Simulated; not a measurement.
**Interface layers in Al/LiF/Pt**

What does a monolayer at the interface do to tunnelling in Al/LiF/Pt? The lower electrode is Al fcc(111), the upper one Pt fcc(111); the barrier is LiF rock salt(111) (Li and Li faces). In the first transport cell, after relaxation, the nearest pair of electrode and barrier is Al–Li at 2.71 Å, along the normal, at the lower face and Pt–Li at 2.42 Å, along the normal, at the upper one. Added layers are forced onto the same net, whatever their own spacing. All share a net of side 2.857 Å, which strains the lower electrode by +0.0 %, the upper one by +1.8 % and the barrier by -0.7 %, against typed lattice constants near PBE's. The first steps treat the bulk electrodes alone.

Main program and level: unnamed code; PBE DFT, plane waves, PAW files, in the first sound run; inputs show where later runs differ.

## (1) Set-up

It takes space group Fm-3m (No. 225, cubic). Conventional cell: a = 4.040 Å, b = 4.040 Å, c = 4.040 Å, α = 90.00°, β = 90.00°, γ = 90.00°. Nearest to Al lie 12 Al at 2.86 Å.

## (2) The strained electrode, electrode Al fcc(111), k-mesh 18×18×4

The electrode is held to the junction's net and relaxed along the normal; its spacing is used for the ideal lead layers.

Input file input.yaml:

```yaml
crystal:
  lattice:
    - [2.857, 0.0, 0.0]
    - [-1.4285, 2.4742345786, 0.0]
    - [0.0, 0.0, 6.9969904098]
  atoms:
    - { symbol: Al, position: [0.0, 0.0, 0.0] }
    - { symbol: Al, position: [0.3333333333, 0.6666666667, 0.3333333333] }
    - { symbol: Al, position: [0.6666666667, 0.3333333333, 0.6666666667] }
kpoints:
  mp_grid: { grid: [18, 18, 4] }
scf:
  occupations: { method: fermi_dirac, width: 0.1 }
  max_iter: 150
hamiltonian:
  xc: pbe
relax:
  f_tol: 0.01
  max_steps: 40
  cell: { fix: [a, b, angles] }
```

Launch:

```console
> dft run input.yaml --threads 4 --pin off --max-ram 12288MiB --backend cpu --events-out ev --progress --plain --runs-dir out
```

Numbers of over 12 decimals in the logs are rounded to 6 here.

The program printed:

```text
Engine: dft, aarch64-unknown-linux-gnu
Pseudopotentials: kind: paw
Pseudopotential: Al, paw, valence charge 3, recommended cutoff 420 eV (normal), Al.paw
Functional definition: PBE
  parameter kappa = 0.804
  parameter beta = 0.066725
  exchange = pbe_x(kappa = kappa, mu = beta*pi^2/3)
  correlation = pbe_c(beta = beta)
Crystal: 3 atoms, lattice volume = 49.461 Å³
Basis set: ecut = 420 eV, 959 PW (Γ), exchange–correlation on 40×40×96 points (8 copies of the dense FFT grid, shifted against one another)
Bands: 9, of which v1, the nominal top of the filled ones, is band 5 counted from 1 (4 counted from 0)
Symmetry: 36 space group operations
Space group: R-3m (ITA 166), of the structure as read, at distance tolerance 3.7e-5 Å
k-points: 138 of 1296
Non-local potential: Al, projectors of the file, l = 0: 2, l = 1: 2, l = 2: 1
PAW form: soft (Blöchl's): semilocal exchange-correlation on the pseudo side does not see the compensation charge
PAW one-centre angular grid: Al, 110 points (default); XC on 64 Gauss nodes
Initial density: superposition of atomic densities (neutral atoms: chi_scale 0, normalization atom), corrected by the library's trained network
Initial wavefunctions: pseudopotential atomic-orbital guess
Functional: x = pbe(κ = 0.804, μ = 0.219515), c = pbe(β = 0.066725)
SCF iter   1: F=—  HF=-1612.534530 eV  |F-HF|=—  |Δ(HF+E_count)|=         —  Δρ=4.74e-4  dr2=3.48e-5  ethr=1.77e-3  ⟨swp⟩=6.1  Hψ=22246  notcnv=0  defer=21
automatic band count: the SCF goes on with 13 bands, as 9 were too few: the levels above may hold too much charge
preconditioner: auto → none  [metal: Δε(μ)=0.028 eV  Ē_g=10.358 eV  σ=0.100 eV  W_gap=0.07  n_scr=4 (ndim 8)  ℏωp=15.8 eV  f_vac=0.000  D(μ)=1.20/eV (n_scr^D=4)  sad-step TF]
SCF iter   2: F=—  HF=-1612.534657 eV  |F-HF|=—  |Δ(HF+E_count)|=   1.27e-4  Δρ=2.69e-4  dr2=1.25e-5  ethr=3.86e-7  ⟨swp⟩=2.1  Hψ=3382  notcnv=0  defer=23
iter 3 did not close the SCF: its close was put off for the readings that it lacked (scf_convergence_deferred on its scf_iter line)
SCF iter   3: F=-1612.534690 eV  HF=-1612.534690 eV  |F-HF|=5.73e-9  |Δ(HF+E_count)|=   3.26e-5  Δρ=1.61e-5  dr2=9.31e-8  ethr=1.39e-7  ⟨swp⟩=2.0  Hψ=2148  notcnv=0  defer=23
iter 4 did not close the SCF: its close was put off for the readings that it lacked (scf_convergence_deferred on its scf_iter line)
SCF iter   4: F=-1612.534690 eV  HF=-1612.534690 eV  |F-HF|=2.31e-9  |Δ(HF+E_count)|=  6.06e-10  Δρ=3.47e-6  dr2=2.78e-9  ethr=1.03e-9  ⟨swp⟩=2.0  Hψ=2157  notcnv=0  defer=23
iter 5 did not close the SCF: its close was put off for the readings that it lacked (scf_convergence_deferred on its scf_iter line)
SCF iter   5: F=-1612.534690 eV  HF=-1612.534690 eV  |F-HF|=3.01e-10  |Δ(HF+E_count)|=   2.25e-9  Δρ=1.32e-6  dr2=4.59e-10  ethr=3.08e-11  ⟨swp⟩=1.8  Hψ=1953  notcnv=0  defer=23
SCF iter   6: F=-1612.534690 eV  HF=-1612.534690 eV  |F-HF|=2.07e-11  |Δ(HF+E_count)|=  3.11e-10  Δρ=2.90e-7  dr2=2.02e-11  ethr=5.10e-12  ⟨swp⟩=1.0  Hψ=4483  notcnv=0
SCF 1 converged in 6 iterations: F = -1612.534690 eV  dr2 = 2.02e-11
  greatest PAW one-centre occupation: 0.446 electrons in one spin orbital (limit 2), on the Al atom at site 2 (counted from 0), in its partial waves of l = 0
relax step   1: F+E_penalty+E_count = -1612.53468962 eV  Δ(F+E_penalty+E_count) = +0.000e0 eV  max|allowed force component| = 1.328e-27 eV/Å  Δτ_max = 0.0000 Å  P = +0.049 GPa  Ω = 49.461 Å³  fix = [a, b, alpha, beta, gamma]  reactions: a +0.225, b +0.225 GPa  (6 SCF iters, dr2 threshold 1.00e-7 eV, accepted)
Crystal: 3 atoms, lattice volume = 49.358 Å³
Bands: 13, of which v1, the nominal top of the filled ones, is band 5 counted from 1 (4 counted from 0)
Initial density: handed on by an earlier stage of this run
Initial wavefunctions: those handed on with the density
iter 1 solved again at ethr=1.12e-7 eV; its pass at ethr=3.10e-3 eV (dr2=1.01e-5 eV) is discarded
SCF iter   1: F=—  HF=-1612.534777 eV  |F-HF|=—  |Δ(HF+E_count)|=         —  Δρ=1.34e-4  dr2=1.05e-5  ethr=1.12e-7  ⟨swp⟩=2.4  Hψ=12058  notcnv=0
preconditioner: auto → none  [metal: Δε(μ)=0.004 eV  Ē_g=10.372 eV  σ=0.100 eV  W_gap=0.01  n_scr=4 (ndim 8)  ℏωp=15.9 eV  f_vac=0.000  D(μ)=1.20/eV (n_scr^D=4)]
SCF iter   2: F=—  HF=-1612.534825 eV  |F-HF|=—  |Δ(HF+E_count)|=   4.84e-5  Δρ=5.51e-5  dr2=1.72e-6  ethr=1.12e-7  ⟨swp⟩=1.0  Hψ=1794  notcnv=0
iter 3 did not close the SCF: its close was put off for the readings that it lacked (scf_convergence_deferred on its scf_iter line)
SCF iter   3: F=-1612.534824 eV  HF=-1612.534824 eV  |F-HF|=3.03e-9  |Δ(HF+E_count)|=   8.75e-7  Δρ=2.61e-6  dr2=2.76e-9  ethr=1.92e-8  ⟨swp⟩=1.0  Hψ=1802  notcnv=0
iter 4 did not close the SCF: its close was put off for the readings that it lacked (scf_convergence_deferred on its scf_iter line)
SCF iter   4: F=-1612.534824 eV  HF=-1612.534824 eV  |F-HF|=6.59e-12  |Δ(HF+E_count)|=   3.54e-9  Δρ=3.35e-7  dr2=4.85e-11  ethr=3.07e-11  ⟨swp⟩=2.3  Hψ=2415  notcnv=0
iter 5 did not close the SCF: its close was put off for the readings that it lacked (scf_convergence_deferred on its scf_iter line)
SCF iter   5: F=-1612.534824 eV  HF=-1612.534824 eV  |F-HF|=4.55e-13  |Δ(HF+E_count)|=  3.64e-12  Δρ=5.05e-8  dr2=6.39e-13  ethr=1.00e-12  ⟨swp⟩=1.0  Hψ=1794  notcnv=0
SCF iter   6: F=-1612.534824 eV  HF=-1612.534824 eV  |F-HF|=4.55e-13  |Δ(HF+E_count)|=    0.00e0  Δρ=2.58e-9  dr2=2.49e-15  ethr=1.00e-12  ⟨swp⟩=1.0  Hψ=4140  notcnv=0
SCF 2 converged in 6 iterations: F = -1612.534824 eV  dr2 = 2.49e-15
relax step   2: F+E_penalty+E_count = -1612.53482426 eV  Δ(F+E_penalty+E_count) = -1.346e-4 eV  max|allowed force component| = 4.761e-28 eV/Å  Δτ_max = 0.0000 Å  P = +0.214 GPa  Ω = 49.358 Å³  energy of the carried Pulay correction = +4.729e-5 eV  fix = [a, b, alpha, beta, gamma]  reactions: a +0.306, b +0.306 GPa  (6 SCF iters, dr2 threshold 2.30e-7 eV, accepted)
Initial wavefunctions: pseudopotential atomic-orbital guess (no wavefunctions were taken with the density)
iter 1 solved again at ethr=1.21e-9 eV; its pass at ethr=3.10e-3 eV (dr2=1.08e-7 eV) is discarded
SCF iter   1: F=—  HF=-1612.534729 eV  |F-HF|=—  |Δ(HF+E_count)|=         —  Δρ=3.49e-6  dr2=2.22e-9  ethr=1.21e-9  ⟨swp⟩=3.1  Hψ=17064  notcnv=0
SCF iter   2: F=—  HF=-1612.534781 eV  |F-HF|=—  |Δ(HF+E_count)|=   5.23e-5  Δρ=1.52e-6  dr2=6.58e-10  ethr=2.47e-11  ⟨swp⟩=3.1  Hψ=2992  notcnv=0
SCF iter   3: F=—  HF=-1612.534781 eV  |F-HF|=—  |Δ(HF+E_count)|=  1.07e-10  Δρ=1.04e-6  dr2=2.54e-10  ethr=7.31e-12  ⟨swp⟩=1.0  Hψ=1794  notcnv=0
iter 4 did not close the SCF: its close was put off for the readings that it lacked (scf_convergence_deferred on its scf_iter line)
SCF iter   4: F=-1612.534781 eV  HF=-1612.534781 eV  |F-HF|=0.00e0  |Δ(HF+E_count)|=  2.40e-10  Δρ=2.30e-7  dr2=2.20e-11  ethr=2.82e-12  ⟨swp⟩=2.0  Hψ=2418  notcnv=0
iter 5 did not close the SCF: its close was put off for the readings that it lacked (scf_convergence_deferred on its scf_iter line)
SCF iter   5: F=-1612.534781 eV  HF=-1612.534781 eV  |F-HF|=0.00e0  |Δ(HF+E_count)|=  1.14e-12  Δρ=1.26e-7  dr2=6.05e-12  ethr=1.00e-12  ⟨swp⟩=1.0  Hψ=1794  notcnv=0
iter 6 did not close the SCF: its close was put off for the readings that it lacked (scf_convergence_deferred on its scf_iter line)
SCF iter   6: F=-1612.534781 eV  HF=-1612.534781 eV  |F-HF|=2.27e-13  |Δ(HF+E_count)|=  2.27e-13  Δρ=6.27e-8  dr2=1.44e-12  ethr=1.00e-12  ⟨swp⟩=1.0  Hψ=1794  notcnv=0
iter 7 did not close the SCF: its close was put off for the readings that it lacked (scf_convergence_deferred on its scf_iter line)
SCF iter   7: F=-1612.534781 eV  HF=-1612.534781 eV  |F-HF|=4.55e-13  |Δ(HF+E_count)|=  4.55e-13  Δρ=2.91e-8  dr2=3.07e-13  ethr=1.00e-12  ⟨swp⟩=1.0  Hψ=1794  notcnv=0
SCF iter   8: F=-1612.534781 eV  HF=-1612.534781 eV  |F-HF|=0.00e0  |Δ(HF+E_count)|=  6.82e-13  Δρ=9.44e-9  dr2=3.24e-14  ethr=1.00e-12  ⟨swp⟩=2.0  Hψ=4772  notcnv=0
SCF 3 converged in 8 iterations: F = -1612.534781 eV  dr2 = 3.24e-14
relax step   3: F+E_penalty+E_count = -1612.53478143 eV  Δ(F+E_penalty+E_count) = +4.283e-5 eV  max|allowed force component| = 1.202e-27 eV/Å  Δτ_max = 0.0000 Å  P = +0.213 GPa  Ω = 49.358 Å³  fix = [a, b, alpha, beta, gamma]  reactions: a +0.305, b +0.305 GPa  stress off target by 2.91e-2 GPa on what of the cell is left free  SCF on the basis re-selected at this cell (its energy is not comparable with the rows above)  (8 SCF iters)
basis re-selected at this cell: Δ(F+E_penalty+E_count) = +4.283e-5 eV, ΔP = -0.001 GPa vs the last step (what re-selecting the basis moved, of the pressure what is left beyond the Pulay correction that the steps carried, after the strain that the cell walked since its last selection, with what the two solves' SCF thresholds leave and, on support functions, any second-order correction that the steps lacked; it is no m [...]
SCF converged after 8 iterations
Free energy (F): -1612.534781 eV
Harris-Foulkes:  -1612.534781 eV  (|F-HF|=0.00e0)
Internal energy: -1612.495256 eV  (E = F + TS)
E sigma→0 (E₀):  -1612.515019 eV
Entropy (-TS):   -0.039526 eV (-13.175 meV/atom)
Fermi energy:    7.965341 eV
--- Per-component energies (eV) ---
  E_band       = 31.916367
  E_kinetic    = 68.444909
  E_local      = 29.821711  (includes V_loc(G=0)·N_el)
  E_nonlocal   = 30.951214
  E_hartree    = 0.315658
  E_xc         = -119.249302
  E_vxc        = -86.942649  (∫ρ·V_xc dr)
  E_paw        = -1402.023166  (= ΣΔE_a)
  E_vpaw       = -10.990128  (= ΣTr[D̂ρ^β])
  E_aug_tail   = -0.000007  (compensation charges beyond the density's cutoff)
  E_ewald      = -220.756273
  E_smearing   = -0.039526  (= −TS)
  E_closure    = 0.000000  (closes the sum)
  Σ components = -1612.534781   (vs F -1612.534781, Δ=0.00e0)
--- Forces (eV/Å), atoms counted from 1 ---
  atom   1  Al     0.00000000     0.00000000     0.00000000
  atom   2  Al     0.00000000     0.00000000     0.00000000
  atom   3  Al     0.00000000     0.00000000    -0.00000000
  max |Σ_I F_I| component: 1.80e-27 eV/Å
--- Stress (GPa, compression-positive) ---
        0.305287       0.000000      -0.000000
        0.000000       0.305287       0.000000
       -0.000000       0.000000       0.029060
  P = ⅓ Tr σ = 0.2132 GPa (2.132 kbar)
--- Relaxed structure (2 steps of the walk, 2 accepted, 1 SCFs on fresh bases) ---
  F+E_penalty+E_count = -1612.53478143 eV   max|allowed force component| = 1.202e-27 eV/Å   (the final SCF, on the basis selected at the relaxed cell)
  cell:  # Å, volume = 49.3579 Å³
    - [2.857000, 0, 0]
    - [-1.428500, 2.474235, 0]
    - [0, 0, 6.982414]
  atoms:
    - { symbol: Al, position: [0, 0, 0] }
    - { symbol: Al, position: [0.333333, 0.666667, 0.333333] }
    - { symbol: Al, position: [0.666667, 0.333333, 0.666667] }
```

It took 3.9 s on 4 threads of Arm Neoverse V1, shared host; peak memory 0.38 GiB; 14 s of CPU time.

The steps of the relaxation:

```csv
step,energy less that of the first step (eV),largest force component (eV/Å),pressure (GPa),volume (Å³)
1,0.0000,0.0000,0.05,49.46
2,-0.0001,0.0000,0.21,49.36
3*,-0.0001,0.0000,0.21,49.36
```

Relaxation steps marked * repeat the geometry before them on a plane-wave basis chosen anew for their cell, so energy and pressure can jump there.

The run keeps the 36 symmetry operations that it works with, so distortions that break them were not tested.

```csv
cell as run,before,after,change
a (Å),2.857,2.857,-0.0 %
b (Å),2.857,2.857,-0.0 %
c (Å),6.997,6.982,-0.2 %
volume (Å³/atom),16.49,16.45,-0.2 %
```

Final coordinates:

```
Al
1.0
     2.85700    0.00000    0.00000
    -1.42850    2.47423    0.00000
     0.00000    0.00000    6.98241
Al
3
Direct
  0.00000 0.00000 0.00000
  0.33333 0.66667 0.33333
  0.66667 0.33333 0.66667
```

This step gave:

- free energy: -1612.5348 eV
- Fermi energy: 7.965 eV
- pressure: 0.2132 GPa

The cell shrank by 0.2 % in volume.

## (3) Layer spacing of the electrode, electrode Pt fcc(111), k-mesh 18×18×5

System of this step: Pt. It takes space group R-3m (No. 166, trigonal). Conventional cell: a = 2.857 Å, b = 2.857 Å, c = 6.791 Å, α = 90.00°, β = 90.00°, γ = 120.00°. Pt has 12 Pt at 2.80 to 2.86 Å nearest.

The electrode is held to the junction's net and relaxed along the normal; its spacing is used for the ideal lead layers.

input.yaml, the sections that differ from step 2:

```yaml
crystal:
  lattice:
    - [2.857, 0.0, 0.0]
    - [-1.4285, 2.4742345786, 0.0]
    - [0.0, 0.0, 6.7908763637]
  atoms:
    - { symbol: Pt, position: [0.0, 0.0, 0.0] }
    - { symbol: Pt, position: [0.3333333333, 0.6666666667, 0.3333333333] }
    - { symbol: Pt, position: [0.6666666667, 0.3333333333, 0.6666666667] }
kpoints:
  mp_grid: { grid: [18, 18, 5] }
# scf, hamiltonian, relax: as in step 2
```

The program printed:

```text
[...]
Crystal: 3 atoms, lattice volume = 48.004 Å³
Basis set: ecut = 420 eV, 935 PW (Γ), exchange–correlation on 40×40×96 points (8 copies of the dense FFT grid, shifted against one another)
Bands: 33, of which v1, the nominal top of the filled ones, is band 27 counted from 1 (26 counted from 0)
Symmetry: 36 space group operations
[...]
k-points: 165 of 1620
[...]
SCF iter   1: F=—  HF=-37569.103879 eV  |F-HF|=—  |Δ(HF+E_count)|=         —  Δρ=3.13e-3  dr2=8.12e-4  ethr=1.77e-3  ⟨swp⟩=5.1  Hψ=18890  notcnv=0
[...]
SCF iter   6: F=-37569.107746 eV  HF=-37569.107746 eV  |F-HF|=3.71e-10  |Δ(HF+E_count)|=   1.80e-9  Δρ=2.71e-6  dr2=2.37e-9  ethr=6.10e-11  ⟨swp⟩=2.0  Hψ=17115  notcnv=0
SCF 1 converged in 6 iterations: F = -37569.107746 eV  dr2 = 2.37e-9
[...]
relax step   1: F+E_penalty+E_count = -37569.10774569 eV  Δ(F+E_penalty+E_count) = +0.000e0 eV  max|allowed force component| = 2.010e-28 eV/Å  Δτ_max = 0.0000 Å  P = -4.705 GPa  Ω = 48.004 Å³  fix = [a, b, alpha, beta, gamma]  reactions: a -5.955, b -5.955 GPa  (6 SCF iters, dr2 threshold 1.00e-7 eV, accepted)
Crystal: 3 atoms, lattice volume = 47.408 Å³
Basis set: ecut = 420 eV, 923 PW (Γ), exchange–correlation on 40×40×96 points (8 copies of the dense FFT grid, shifted against one another)
[...]
SCF iter   6: F=-37569.108131 eV  HF=-37569.108131 eV  |F-HF|=4.37e-11  |Δ(HF+E_count)|=   1.90e-9  Δρ=1.43e-6  dr2=6.62e-10  ethr=2.05e-11  ⟨swp⟩=1.3  Hψ=14228  notcnv=0
SCF 2 converged in 6 iterations: F = -37569.108131 eV  dr2 = 6.62e-10
relax step   2: F+E_penalty+E_count = -37569.10813146 eV  Δ(F+E_penalty+E_count) = -3.858e-4 eV  max|allowed force component| = 6.570e-27 eV/Å  Δτ_max = 0.0000 Å  P = -1.652 GPa  Ω = 47.408 Å³  energy of the carried Pulay correction = +2.655e-4 eV  fix = [a, b, alpha, beta, gamma]  reactions: a -3.594, b -3.594 GPa  (6 SCF iters, dr2 threshold 3.00e-7 eV, accepted)
Crystal: 3 atoms, lattice volume = 47.708 Å³
[...]
SCF iter   6: F=-37569.109998 eV  HF=-37569.109998 eV  |F-HF|=7.28e-12  |Δ(HF+E_count)|=  6.69e-10  Δρ=7.22e-7  dr2=1.87e-10  ethr=6.08e-12  ⟨swp⟩=1.0  Hψ=14026  notcnv=0
SCF 3 converged in 6 iterations: F = -37569.109998 eV  dr2 = 1.87e-10
relax step   3: F+E_penalty+E_count = -37569.10999801 eV  Δ(F+E_penalty+E_count) = -1.867e-3 eV  max|allowed force component| = 1.493e-27 eV/Å  Δτ_max = 0.0000 Å  P = -3.229 GPa  Ω = 47.708 Å³  energy of the carried Pulay correction = +1.316e-4 eV  fix = [a, b, alpha, beta, gamma]  reactions: a -4.809, b -4.809 GPa  (6 SCF iters, dr2 threshold 3.00e-7 eV, accepted)
[...]
relax step   4: F+E_penalty+E_count = -37569.11000402 eV  Δ(F+E_penalty+E_count) = -6.009e-6 eV  max|allowed force component| = 2.946e-28 eV/Å  Δτ_max = 0.0000 Å  P = -3.183 GPa  Ω = 47.699 Å³  energy of the carried Pulay correction = +1.356e-4 eV  fix = [a, b, alpha, beta, gamma]  reactions: a -4.774, b -4.774 GPa  (7 SCF iters, dr2 threshold 1.19e-8 eV, accepted)
[...]
SCF iter   8: F=-37569.109866 eV  HF=-37569.109866 eV  |F-HF|=7.28e-12  |Δ(HF+E_count)|=  7.28e-12  Δρ=1.46e-10  dr2=4.61e-18  ethr=1.00e-12  ⟨swp⟩=1.5  Hψ=11882  notcnv=0
SCF 5 converged in 8 iterations: F = -37569.109866 eV  dr2 = 4.61e-18
relax step   5: F+E_penalty+E_count = -37569.10986604 eV  Δ(F+E_penalty+E_count) = +1.380e-4 eV  max|allowed force component| = 1.062e-28 eV/Å  Δτ_max = 0.0000 Å  P = -3.180 GPa  Ω = 47.699 Å³  fix = [a, b, alpha, beta, gamma]  reactions: a -4.772, b -4.772 GPa  stress off target by 3.04e-3 GPa on what of the cell is left free  SCF on the basis re-selected at this cell (its energy is not comparable with the rows above)  (8 SCF iters)
[...]
SCF converged after 8 iterations
Free energy (F): -37569.109866 eV
[...]
Internal energy: -37568.935963 eV  (E = F + TS)
E sigma→0 (E₀):  -37569.022915 eV
Entropy (-TS):   -0.173903 eV (-57.968 meV/atom)
Fermi energy:    21.806875 eV
[...]
--- Stress (GPa, compression-positive) ---
       -4.771997       0.000000      -0.000000
        0.000000      -4.771997       0.000000
       -0.000000       0.000000       0.003041
  P = ⅓ Tr σ = -3.1803 GPa (-31.803 kbar)
--- Relaxed structure (4 steps of the walk, 4 accepted, 1 SCFs on fresh bases) ---
[...]
cell:  # Å, volume = 47.6989 Å³
    - [2.857000, 0, 0]
    - [-1.428500, 2.474235, 0]
    - [0, 0, 6.747725]
  atoms:
    - { symbol: Pt, position: [0, 0, 0.0] }
    - { symbol: Pt, position: [0.333333, 0.666667, 0.333333] }
    - { symbol: Pt, position: [0.666667, 0.333333, 0.666667] }
```

Wall time 14 s (4 threads); peak memory 0.48 GiB.

The steps of the relaxation:

```csv
step,energy less that of the first step (eV),largest force component (eV/Å),pressure (GPa),volume (Å³)
1,0.0000,0.0000,-4.70,48.00
2,-0.0004,0.0000,-1.65,47.41
3,-0.0023,0.0000,-3.23,47.71
4,-0.0023,0.0000,-3.18,47.70
5*,-0.0021,0.0000,-3.18,47.70
```

Relaxation steps marked * repeat the geometry before them on a plane-wave basis chosen anew for their cell, so energy and pressure can jump there.

The run keeps the 36 symmetry operations that it works with, so distortions that break them were not tested.

```csv
"conventional cell, symmetrised",before,after,change
a (Å),2.857,2.857,-0.0 %
b (Å),2.857,2.857,-0.0 %
c (Å),6.791,6.748,-0.6 %
volume (Å³/atom),16.00,15.90,-0.6 %
```

The relaxed structure:

```xyz
3
Lattice="2.8570 0.0000 0.0000 -1.4285 2.4742 0.0000 0.0000 0.0000 6.7477" Properties=species:S:1:pos:R:3 pbc="T T T"
Pt    0.0000    0.0000    0.0000
Pt    0.0000    1.6495    2.2492
Pt    1.4285    0.8247    4.4985
```

Numbers from this step:

| Property | Result |
| --- | --- |
| free energy | -37569.1099 eV |
| Fermi energy | 21.81 eV |
| pressure | -3.180 GPa |

The cell shrank by 0.6 % in volume.

(Continued in part 2 of 7.)

[Logs are printed without paths, hosts, clocks, repeated set-up lines and the standing remarks that a program may print on its own settings, such as how far it seeks lower states.]

[Hosts, paths, dates, database ids (printed as entryN), source tags and the programs' standing remarks are cut or masked in the printed files.]
